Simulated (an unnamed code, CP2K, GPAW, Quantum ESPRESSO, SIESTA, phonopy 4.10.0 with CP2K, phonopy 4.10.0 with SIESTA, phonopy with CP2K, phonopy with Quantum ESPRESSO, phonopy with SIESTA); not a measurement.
# Na3W (Pm-3m): modes at Γ in several programs, part 2 of 2

Is this structure of Na3W (Pm-3m) stable at the zone centre, and do the programs agree?

Quantum ESPRESSO 7.5; DFT PBEsol, scalar-relativistic, plane waves, PseudoDojo norm-conserving pseudopotentials (first level; the others are named where they enter).

So far, highest optical zone-centre mode (no LO-TO term) (cm⁻¹): step 5 (force constants by phonopy, Quantum ESPRESSO PBEsol (own …) 230.

The structure was built from a prototype and need not be the compound's stable phase.

## 7. Force constants by phonopy, SIESTA PBEsol DZP

Level of this step: DFT PBEsol, numerical atomic orbitals (DZP), PseudoDojo norm-conserving pseudopotentials converted to PSML (phonopy 4.10.0 with SIESTA).

The input, phonons.py:

```python
import numpy as np
import phonopy

ph = phonopy.load('phonopy_disp.yaml', produce_fc=False, is_nac=False)
f = np.load('forces.npy')
ph.forces = f - f.mean(axis=1, keepdims=True)
ph.produce_force_constants()
ph.symmetrize_force_constants()
ph.run_qpoints([[0, 0, 0]])
print('THz', np.round(ph.qpoints.frequencies[0], 3))
ph.set_irreps([0, 0, 0], degeneracy_tolerance=0.05)
ph.show_irreps()
```

Run with:

```sh
$ python phonons.py
```

Output:

```text
THz [-0.     0.     0.     3.702  3.702  3.702  5.223  5.223  5.223  6.728
  6.728  6.728]

-------------------------------
  Irreducible representations
-------------------------------
q-point: [0. 0. 0.]
Point group: m-3m
Point group at q-point: m-3m

Original rotation matrices:

     1         2         3         4         5         6
 --------  --------  --------  --------  --------  --------
  1  0  0  -1  0  0   0 -1  0   0  1  0  -1  0  0   1  0  0
  0  1  0   0 -1  0   1  0  0  -1  0  0   0 -1  0   0  1  0
  0  0  1   0  0 -1   0  0  1   0  0 -1   0  0  1   0  0 -1

     7         8         9        10        11        12
 --------  --------  --------  --------  --------  --------
  0  1  0   0 -1  0   1  0  0  -1  0  0   0 -1  0   0  1  0
 -1  0  0   1  0  0   0 -1  0   0  1  0  -1  0  0   1  0  0
  0  0  1   0  0 -1   0  0 -1   0  0  1   0  0 -1   0  0  1

    13        14        15        16        17        18
 --------  --------  --------  --------  --------  --------
 -1  0  0   1  0  0   0  1  0   0 -1  0   0  0  1   0  0 -1
  0  1  0   0 -1  0   1  0  0  -1  0  0   1  0  0  -1  0  0
  0  0 -1   0  0  1   0  0 -1   0  0  1   0  1  0   0 -1  0

    19        20        21        22        23        24
 --------  --------  --------  --------  --------  --------
  0  0  1   0  0 -1   0  0  1   0  0 -1   0  0  1   0  0 -1
  0 -1  0   0  1  0  -1  0  0   1  0  0   0  1  0   0 -1  0
  1  0  0  -1  0  0   0 -1  0   0  1  0  -1  0  0   1  0  0

    25        26        27        28        29        30
 --------  --------  --------  --------  --------  --------
  0  0 -1   0  0  1   0  0 -1   0  0  1   0  0 -1   0  0  1
  1  0  0  -1  0  0   0 -1  0   0  1  0  -1  0  0   1  0  0
  0 -1  0   0  1  0  -1  0  0   1  0  0   0  1  0   0 -1  0

    31        32        33        34        35        36
 --------  --------  --------  --------  --------  --------
  0  0 -1   0  0  1   0  1  0   0 -1  0   1  0  0  -1  0  0
[...]
37        38        39        40        41        42
 --------  --------  --------  --------  --------  --------
[...]
43        44        45        46        47        48
 --------  --------  --------  --------  --------  --------
[...]
Transformation matrix:

 1.000  0.000  0.000
 0.000  1.000  0.000
 0.000  0.000  1.000

Rotation matrices after transformation matrix:

     E         i        C4        S4       C4^2       sgh
 --------  --------  --------  --------  --------  --------
[...]
C4        S4       C4^2       sgh       C2        sgd
 --------  --------  --------  --------  --------  --------
[...]
C4^2       sgh       C2        sgd       C3        S6
 --------  --------  --------  --------  --------  --------
[...]
C2        sgd       C3        S6        C4        S4
 --------  --------  --------  --------  --------  --------
[...]
C3        S6        C2        sgd       C3        S6
 --------  --------  --------  --------  --------  --------
[...]
C4        S4        C3        S6        C4        S4
 --------  --------  --------  --------  --------  --------
[...]
0  1  0   0 -1  0   0  0  1   0  0 -1   0  0  1   0  0 -1
  1  0  0  -1  0  0   1  0  0  -1  0  0   0 -1  0   0  1  0

    C3        S6        C2        sgd       C3        S6
 --------  --------  --------  --------  --------  --------
  0 -1  0   0  1  0  -1  0  0   1  0  0   0 -1  0   0  1  0
  0  0  1   0  0 -1   0  0  1   0  0 -1   0  0 -1   0  0  1
 -1  0  0   1  0  0   0  1  0   0 -1  0   1  0  0  -1  0  0

    C2        sgd       C3        S6        C4        S4
 --------  --------  --------  --------  --------  --------
 -1  0  0   1  0  0   0  1  0   0 -1  0   1  0  0  -1  0  0
  0  0 -1   0  0  1   0  0 -1   0  0  1   0  0 -1   0  0  1
  0 -1  0   0  1  0  -1  0  0   1  0  0   0  1  0   0 -1  0

Character table:

  1 (  -0.000): T1u
    ( 3,   0.0) ( 3, 180.0) ( 1,   0.0) ( 1, 180.0) ( 1, 180.0) ( 1,   0.0)
    ( 1,   0.0) ( 1, 180.0) ( 1, 180.0) ( 1,   0.0) ( 1, 180.0) ( 1,   0.0)
    ( 1, 180.0) ( 1,   0.0) ( 1, 180.0) ( 1,   0.0) ( 0,   0.0) ( 0,   0.0)
    ( 1, 180.0) ( 1,   0.0) ( 0,   0.0) ( 0,   0.0) ( 1,   0.0) ( 1, 180.0)
    ( 0,   0.0) ( 0,   0.0) ( 1, 180.0) ( 1,   0.0) ( 0,   0.0) ( 0,   0.0)
    ( 1,   0.0) ( 1, 180.0) ( 0,   0.0) ( 0,   0.0) ( 1,   0.0) ( 1, 180.0)
    ( 0,   0.0) ( 0,   0.0) ( 1, 180.0) ( 1,   0.0) ( 0,   0.0) ( 0,   0.0)
    ( 1, 180.0) ( 1,   0.0) ( 0,   0.0) ( 0,   0.0) ( 1,   0.0) ( 1, 180.0)

  4 (   3.702): T1u
    ( 3,   0.0) ( 3, 180.0) ( 1,   0.0) ( 1, 180.0) ( 1, 180.0) ( 1,   0.0)
    ( 1,   0.0) ( 1, 180.0) ( 1, 180.0) ( 1,   0.0) ( 1, 180.0) ( 1,   0.0)
    ( 1, 180.0) ( 1,   0.0) ( 1, 180.0) ( 1,   0.0) ( 0,   0.0) ( 0,   0.0)
    ( 1, 180.0) ( 1,   0.0) ( 0,   0.0) ( 0,   0.0) ( 1,   0.0) ( 1, 180.0)
    ( 0,   0.0) ( 0,   0.0) ( 1, 180.0) ( 1,   0.0) ( 0,   0.0) ( 0,   0.0)
    ( 1,   0.0) ( 1, 180.0) ( 0,   0.0) ( 0,   0.0) ( 1,   0.0) ( 1, 180.0)
    ( 0,   0.0) ( 0,   0.0) ( 1, 180.0) ( 1,   0.0) ( 0,   0.0) ( 0,   0.0)
    ( 1, 180.0) ( 1,   0.0) ( 0,   0.0) ( 0,   0.0) ( 1,   0.0) ( 1, 180.0)

  7 (   5.223): T2u
[...]
10 (   6.728): T1u
    ( 3,   0.0) ( 3, 180.0) ( 1,   0.0) ( 1, 180.0) ( 1, 180.0) ( 1,   0.0)
    ( 1,   0.0) ( 1, 180.0) ( 1, 180.0) ( 1,   0.0) ( 1, 180.0) ( 1,   0.0)
    ( 1, 180.0) ( 1,   0.0) ( 1, 180.0) ( 1,   0.0) ( 0,   0.0) ( 0,   0.0)
    ( 1, 180.0) ( 1,   0.0) ( 0,   0.0) ( 0,   0.0) ( 1,   0.0) ( 1, 180.0)
    ( 0,   0.0) ( 0,   0.0) ( 1, 180.0) ( 1,   0.0) ( 0,   0.0) ( 0,   0.0)
    ( 1,   0.0) ( 1, 180.0) ( 0,   0.0) ( 0,   0.0) ( 1,   0.0) ( 1, 180.0)
    ( 0,   0.0) ( 0,   0.0) ( 1, 180.0) ( 1,   0.0) ( 0,   0.0) ( 0,   0.0)
    ( 1, 180.0) ( 1,   0.0) ( 0,   0.0) ( 0,   0.0) ( 1,   0.0) ( 1, 180.0)
```

Worked out from the results:

* highest optical zone-centre mode (no LO-TO term): 224.4 cm⁻¹
* lowest optical zone-centre mode: 123.5 cm⁻¹

No LO-TO term; unit eigenvectors of the mass-weighted matrix. Modes at Γ, with each element's share of the kinetic energy:

```csv
mode,frequency (cm⁻¹),symmetry,W %,Na %
1,0.0,T1u,73,27
2,0.0,T1u,73,27
3,0.0,T1u,73,27
4,123.5,T1u,23,77
5,123.5,T1u,23,77
6,123.5,T1u,23,77
7,174.2,T2u,0,100
8,174.2,T2u,0,100
9,174.2,T2u,0,100
10,224.4,T1u,4,96
11,224.4,T1u,4,96
12,224.4,T1u,4,96
```

Displacements in mode 5 (123.5 cm⁻¹), the largest set to 1:
```
W1   0.01 -0.22  0.00
Na2 -0.05  0.38 -0.01
Na3 -0.02  1.00 -0.01
Na4 -0.02  0.38 -0.02
```

Displacements in mode 12 (224.4 cm⁻¹), the largest set to 1:
```
W1   0.00  0.04 -0.13
Na2  0.00 -0.34  1.00
Na3  0.00  0.34  1.00
Na4  0.00 -0.34 -0.98
```

The highest optical mode goes from 230 cm⁻¹ in the first level to 224 cm⁻¹ in the same cell.

## 8. The two compared: Quantum ESPRESSO PBEsol PseudoDojo 76 (own cell) and SIESTA PBEsol DZP

Both runs label their modes, so like is set beside like.

Worked out from the results:

```yaml
root_mean_square_difference: 10.65 cm⁻¹
largest_difference: 17.49 cm⁻¹
```

Optical modes, paired by symmetry label. Frequencies side by side, by row:

```csv
q (reciprocal lattice),mode,Quantum ESPRESSO PBEsol PseudoDojo 76 (own cell) (cm⁻¹),SIESTA PBEsol DZP (cm⁻¹)
0 0 0,4,124.6,123.5
0 0 0,5,124.6,123.5
0 0 0,6,124.6,123.5
0 0 0,7,191.7,174.2
0 0 0,8,191.7,174.2
0 0 0,9,191.7,174.2
0 0 0,10,230.2,224.4
0 0 0,11,230.2,224.4
0 0 0,12,230.2,224.4
```

The largest difference on the solved modes is 17.5 cm⁻¹, 7.6 % of the first level's highest frequency, on a mode that goes from 192 to 174 cm⁻¹.

## 9. Forces on displaced atoms, GPAW LDA szp(dzp)

Atomic orbitals (szp(dzp)) on a grid make a smaller and less complete basis than plane waves.

This step: DFT LDA, scalar-relativistic, numerical atomic orbitals (szp(dzp)), GPAW PAW setups (GPAW 26.7.0).

The input, forces.py:

```python
import os
import numpy as np
from ase.io import read, write
from gpaw import GPAW, FermiDirac
from glob import glob
from ase.parallel import parprint, world

def calculator(label):
    return GPAW(mode='lcao', basis='szp(dzp)', h=0.14, xc='LDA', kpts={'size': (10, 10, 10), 'gamma': True},
                occupations=FermiDirac(0.1), convergence={'density': 1e-7}, maxiter=200, txt=label + '.txt')

forces = []
for name in sorted(glob('POSCAR-*')):
    atoms = read(name, format='vasp')
    atoms.calc = calculator(name.replace('POSCAR', 'disp'))
    forces.append(atoms.get_forces())
    parprint(name, 'energy', round(atoms.get_potential_energy(), 6), 'eV  largest force', round(float(abs(forces[-1]).max()), 5), 'eV/A', flush=True)
if world.rank == 0:
    np.save('forces.npy', np.array(forces))
```

The input, POSCAR:

```
W  Na
 1.0000000000000000
     4.5547595000000003    0.0000000000000000    0.0000000000000000
     0.0000000000000000    4.5547595000000003    0.0000000000000000
     0.0000000000000000    0.0000000000000000    4.5547595000000003
 W   Na 
   1   3
Direct
  0.0000000000000000  0.0000000000000000  0.0000000000000000
  0.0000000000000000  0.5000000000000000  0.5000000000000000
  0.5000000000000000  0.0000000000000000  0.5000000000000000
  0.5000000000000000  0.5000000000000000  0.0000000000000000
```

The input, displace.py:

```python
import phonopy
from phonopy.interface.calculator import read_crystal_structure, write_supercells_with_displacements

cell, info = read_crystal_structure('POSCAR', interface_mode='vasp')
ph = phonopy.Phonopy(cell, supercell_matrix=[1, 1, 1], primitive_matrix='P')
ph.generate_displacements(distance=0.02)
write_supercells_with_displacements('vasp', ph.supercell, ph.supercells_with_displacements)
ph.save('phonopy_disp.yaml')
print(len(ph.supercells_with_displacements), 'displaced supercells of', len(ph.supercell), 'atoms')
```

Run with:

```sh
$ python displace.py
$ mpirun -n 4 gpaw python forces.py
```

Output:

```text

```

The run was cut off at its time limit.

The time allotted to this level ran out, so this level gives no phonons.

## 10. Displaced cells, CP2K GFN1-xTB

Extended tight binding keeps a minimal basis and fitted matrix elements, to save cost against DFT; its parameters were fitted to molecules.

This step: GFN1-xTB tight binding, periodic (CP2K 2026.2).

The input, forces.py:

```python
import os
import numpy as np
from ase.io import read, write
from ase.calculators.cp2k import CP2K
from glob import glob

INP = '''&FORCE_EVAL
 &DFT
  &QS
   METHOD xTB
   EPS_DEFAULT 1E-12
   &XTB
    GFN_TYPE 1
    DO_EWALD T
    CHECK_ATOMIC_CHARGES F
   &END
  &END
  &POISSON
   &EWALD
    EWALD_TYPE SPME
    ALPHA 1.0
    GMAX 75
   &END
  &END
  &KPOINTS
   SCHEME MONKHORST-PACK 10 10 10
   GAMMA_CENTERED T
  &END
  &SCF
   EPS_SCF 1E-6
   SCF_GUESS ATOMIC
   ADDED_MOS 8
   &DIAGONALIZATION
   &END
   &MIXING
    METHOD BROYDEN_MIXING
    ALPHA 0.2
    NBUFFER 10
   &END
   &SMEAR
    METHOD FERMI_DIRAC
    ELECTRONIC_TEMPERATURE 1160
   &END
  &END
 &END
&END'''

def calculator(label):
    return CP2K(command='mpirun -n 4 cp2k.psmp -s', label=label, xc=None, basis_set=None, basis_set_file=None, potential_file=None,
                pseudo_potential=None, cutoff=None, max_scf=200, poisson_solver=None, stress_tensor=False, print_level='MEDIUM', inp=INP)

forces = []
for name in sorted(glob('POSCAR-*')):
    atoms = read(name, format='vasp')
    atoms.calc = calculator(name.replace('POSCAR', 'disp'))
    forces.append(atoms.get_forces())
    print(name, 'energy', round(atoms.get_potential_energy(), 6), 'eV  largest force', round(float(abs(forces[-1]).max()), 5), 'eV/A', flush=True)
    atoms.calc.close()
np.save('forces.npy', np.array(forces))
```

POSCAR is that of step 9.

Changes to displace.py since step 9:

```diff
@@ -5,3 +5,3 @@
 ph = phonopy.Phonopy(cell, supercell_matrix=[1, 1, 1], primitive_matrix='P')
-ph.generate_displacements(distance=0.02)
+ph.generate_displacements(distance=0.03)
 write_supercells_with_displacements('vasp', ph.supercell, ph.supercells_with_displacements)
```

Run with:

```sh
$ python displace.py
$ python forces.py
```

Output:

```text
POSCAR-001 energy -82.449581 eV  largest force 0.09827 eV/A
POSCAR-002 energy -82.450409 eV  largest force 0.03579 eV/A
```

Numbers from this step:

- net force left over, by displaced cell: 0, 0 eV/Å

The largest force components lie between 0.036 and 0.098 eV/Å.

## 11. From forces to phonons, CP2K GFN1-xTB

phonons.py is that of step 7.

Run with:

```sh
$ python phonons.py
```

Output:

```text
THz [-0.   -0.    0.    2.97  2.97  2.97  3.94  3.94  3.94  4.87  4.87  4.87]

-------------------------------
  Irreducible representations
-------------------------------
q-point: [0. 0. 0.]
Point group: m-3m
Point group at q-point: m-3m

Original rotation matrices:

     1         2         3         4         5         6
 --------  --------  --------  --------  --------  --------
  1  0  0  -1  0  0   0 -1  0   0  1  0  -1  0  0   1  0  0
  0  1  0   0 -1  0   1  0  0  -1  0  0   0 -1  0   0  1  0
  0  0  1   0  0 -1   0  0  1   0  0 -1   0  0  1   0  0 -1

     7         8         9        10        11        12
 --------  --------  --------  --------  --------  --------
[...]
13        14        15        16        17        18
 --------  --------  --------  --------  --------  --------
[...]
37        38        39        40        41        42
[...]
43        44        45        46        47        48
[...]
Transformation matrix:

 1.000  0.000  0.000
 0.000  1.000  0.000
 0.000  0.000  1.000

[...]
C4^2       sgh       C2        sgd       C3        S6
[...]
C2        sgd       C3        S6        C4        S4
[...]
C3        S6        C2        sgd       C3        S6
[...]
C4        S4        C3        S6        C4        S4
[...]
C3        S6        C2        sgd       C3        S6
 --------  --------  --------  --------  --------  --------
[...]
C2        sgd       C3        S6        C4        S4
 --------  --------  --------  --------  --------  --------
[...]
0  0 -1   0  0  1   0  0 -1   0  0  1   0  0 -1   0  0  1
  0 -1  0   0  1  0  -1  0  0   1  0  0   0  1  0   0 -1  0

Character table:

  1 (  -0.000): T1u
    ( 3,   0.0) ( 3, 180.0) ( 1,   0.0) ( 1, 180.0) ( 1, 180.0) ( 1,   0.0)
    ( 1,   0.0) ( 1, 180.0) ( 1, 180.0) ( 1,   0.0) ( 1, 180.0) ( 1,   0.0)
    ( 1, 180.0) ( 1,   0.0) ( 1, 180.0) ( 1,   0.0) ( 0,   0.0) ( 0,   0.0)
[...]
4 (   2.970): T2u
[...]
7 (   3.940): T1u
[...]
10 (   4.870): T1u
[...]
( 0,   0.0) ( 0,   0.0) ( 1, 180.0) ( 1,   0.0) ( 0,   0.0) ( 0,   0.0)
    ( 1, 180.0) ( 1,   0.0) ( 0,   0.0) ( 0,   0.0) ( 1,   0.0) ( 1, 180.0)
```

Numbers from this step:

| Quantity | Value |
| --- | --- |
| highest optical zone-centre mode (no LO-TO term) | 162.4 cm⁻¹ |
| lowest optical zone-centre mode | 99.06 cm⁻¹ |

No LO-TO term; unit eigenvectors of the mass-weighted matrix. Modes at Γ, with each element's share of the kinetic energy:

```csv
mode,frequency (cm⁻¹),symmetry,W %,Na %
1,0.0,T1u,73,27
2,0.0,T1u,73,27
3,0.0,T1u,73,27
4,99.1,T2u,0,100
5,99.1,T2u,0,100
6,99.1,T2u,0,100
7,131.4,T1u,26,74
8,131.4,T1u,26,74
9,131.4,T1u,26,74
10,162.4,T1u,1,99
11,162.4,T1u,1,99
12,162.4,T1u,1,99
```

The highest optical mode goes from 230 cm⁻¹ in the first level to 162 cm⁻¹ in the same cell, which was relaxed with PBEsol and not with GFN1-xTB.

## 12. The two compared: Quantum ESPRESSO PBEsol PseudoDojo 76 (own cell) and CP2K GFN1-xTB

Worked out from the results:

| Quantity | Value |
| --- | --- |
| root-mean-square difference | 66.38 cm⁻¹ |
| largest difference | 92.65 cm⁻¹ |

Optical modes, paired by symmetry label. Frequencies side by side, by row:

```csv
q (reciprocal lattice),mode,Quantum ESPRESSO PBEsol PseudoDojo 76 (own cell) (cm⁻¹),CP2K GFN1-xTB (cm⁻¹)
0 0 0,4,124.6,131.4
0 0 0,5,124.6,131.4
0 0 0,6,124.6,131.4
0 0 0,7,191.7,99.06
0 0 0,8,191.7,99.06
0 0 0,9,191.7,99.06
0 0 0,10,230.2,162.4
0 0 0,11,230.2,162.4
0 0 0,12,230.2,162.4
```

The largest difference on the solved modes is 92.7 cm⁻¹, 40 % of the first level's highest frequency, on a mode that goes from 192 to 99 cm⁻¹.

## 13. The ladder

Results are set side by side.

Optical modes at the zone centre, no LO-TO term. Levels:

```csv
level,volume (Å³/atom),highest (cm⁻¹),median (cm⁻¹),lowest optical (cm⁻¹),imaginary modes
Quantum ESPRESSO PBEsol PseudoDojo 76 (own cell),23.62,230.2,191.7,124.6,0
SIESTA PBEsol DZP,23.62,224.4,174.2,123.5,0
CP2K GFN1-xTB,23.62,162.4,131.4,99.1,0
```

The highest mode spans 162.4 to 230.2 cm⁻¹ over the rows.

## 14. Results

| Quantity | Value |
| --- | --- |
| space group after relaxation | Pm-3m |
| highest and lowest optical mode, Quantum ESPRESSO PBEsol PseudoDojo 76 (own cell) | 230 and 125 cm⁻¹ |
| highest and lowest optical mode, SIESTA PBEsol DZP | 224 and 124 cm⁻¹ |
| highest and lowest optical mode, CP2K GFN1-xTB | 162 and 99 cm⁻¹ |
| highest optical zone-centre mode (no LO-TO term) (first level) | 230.2 cm⁻¹ |

With Quantum ESPRESSO PBEsol the optical modes of Na3W at the zone centre run from 125 to 230 cm⁻¹, so it is stable at Γ. In the first level's cell, SIESTA PBEsol DZP misses Quantum ESPRESSO PBEsol PseudoDojo 76 by 4.6 %, and CP2K GFN1-xTB, the farthest, misses it by 29 % of its highest frequency (root mean square). SIESTA PBEsol DZP and CP2K GFN1-xTB stand 25 % apart by the same measure. The levels ran on unlike k meshes (10×10×10 and 8×8×8), which enters the differences in a metal. No phonons were obtained from GPAW LDA szp(dzp). No row of the table has an imaginary mode at the zone centre; other wavevectors were not solved. Fitted and semiempirical models are trusted only near the systems that they were fitted to. These are harmonic frequencies at zero temperature: anharmonic shifts and linewidths and thermal expansion are left out. Spin-orbit coupling is left out, which can matter for the heavy elements here. In a metal the frequencies hang on the k mesh and the smearing, most of all near Kohn anomalies. The runs are without spin polarisation, although the cell has an odd electron count or an open d or f shell, so a magnetic state was not tested. The unnamed code's run uses PAW files made for PBE under another functional. The structure is a hypothetical one, built on a prototype. The electrons are smeared by 0.0999611 and 0.1 eV in the forces, which acts like an electron temperature; in a metal or semimetal, modes can move by several per cent with it and with the k mesh.

[Host names and launcher messages were left out of these logs when they were recorded.]

[Logs are printed without paths, hosts, clocks, repeated set-up lines and the standing remarks that a program may print on its own settings, such as how far it seeks lower states.]

[Hosts, paths, dates, database ids (printed as entryN), source tags and the programs' standing remarks are cut or masked in the printed files.]
